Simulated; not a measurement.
```
! title: Simulated STM of Ni monolayer on Ru(0001), started antiferromagnetic
! method: plane-wave DFT, PBE, built-in PAW; Tersoff-Hamann images (and 1 further level or step)
! program: unnamed code
! settings of one run: cutoff 420 eV, 12×24×1 k-mesh, Fermi-Dirac occupations, smearing width 0.05 eV, collinear spin, surface Ni monolayer on Ru(0001), started antiferromagnetic, biases (-0.05, -0.4, -1.2, 0.05, 0.4, 1.2) V, heights (3.5) Å, PAW set soft 2, starting moments 0 0 0 0 0 0 0 0 3 -3 μB
! cost: 4 runs, 54 min in all on 4 threads of Arm Neoverse V1, shared host (the runs of this entry)
! notes: In doubt: warnings of the run leave room for a lower electronic state (in some of the runs), so energies may not be the lowest and differences between runs may mislead. The program’s warnings: given moment on shells, seeded moment not kept and xc potential rough in thin density. Windows of 0.1 eV or less hold few states of the mesh, so their images are sensitive to sampling. The in-plane cell was held at the value typed in, not relaxed. Spin-orbit coupling is left out, which matters for the bands of elements this heavy. The program flags that a lower electronic or magnetic state may exist in some of these runs, so differences between them are in doubt.
! work function: 4.71 eV
! filled states, sample bias -0.05 V, setpoint the mean density at 3.5 Å: corrugation 0.25 Å, highest over Ni
! filled states, sample bias -0.4 V, setpoint the mean density at 3.5 Å: corrugation 0.083 Å, highest over Ni
! filled states, sample bias -1.2 V, setpoint the mean density at 3.5 Å: corrugation 0.030 Å, highest over Ni
! empty states, sample bias +0.05 V, setpoint the mean density at 3.5 Å: corrugation 0.019 Å, highest over Ni
! empty states, sample bias +0.4 V, setpoint the mean density at 3.5 Å: corrugation 0.016 Å, highest over Ni
! empty states, sample bias +1.2 V, setpoint the mean density at 3.5 Å: corrugation 0.015 Å, highest over Ni
CELL_PARAMETERS angstrom
5.40000 0.00000 0.00000
1.35000 2.33827 0.00000
0.00000 0.00000 25.36027
ATOMIC_POSITIONS crystal
Ru 0.00000 0.00000 0.33517
Ru 0.50000 0.00000 0.33517
Ru 0.33333 0.66667 0.41949
Ru 0.83333 0.66667 0.41949
Ru 0.00000 0.00000 0.50453
Ru 0.50000 0.00000 0.50453
Ru 0.33333 0.66667 0.58812
Ru 0.83333 0.66667 0.58812
Ni 0.00000 0.00000 0.66725
Ni 0.50000 0.00000 0.66725
```

[Logs are printed without paths, hosts, clocks, repeated set-up lines and the standing remarks that a program may print on its own settings, such as how far it seeks lower states.]

[Hosts, paths, dates, database ids (printed as entryN), source tags and the programs' standing remarks are cut or masked in the printed files.]
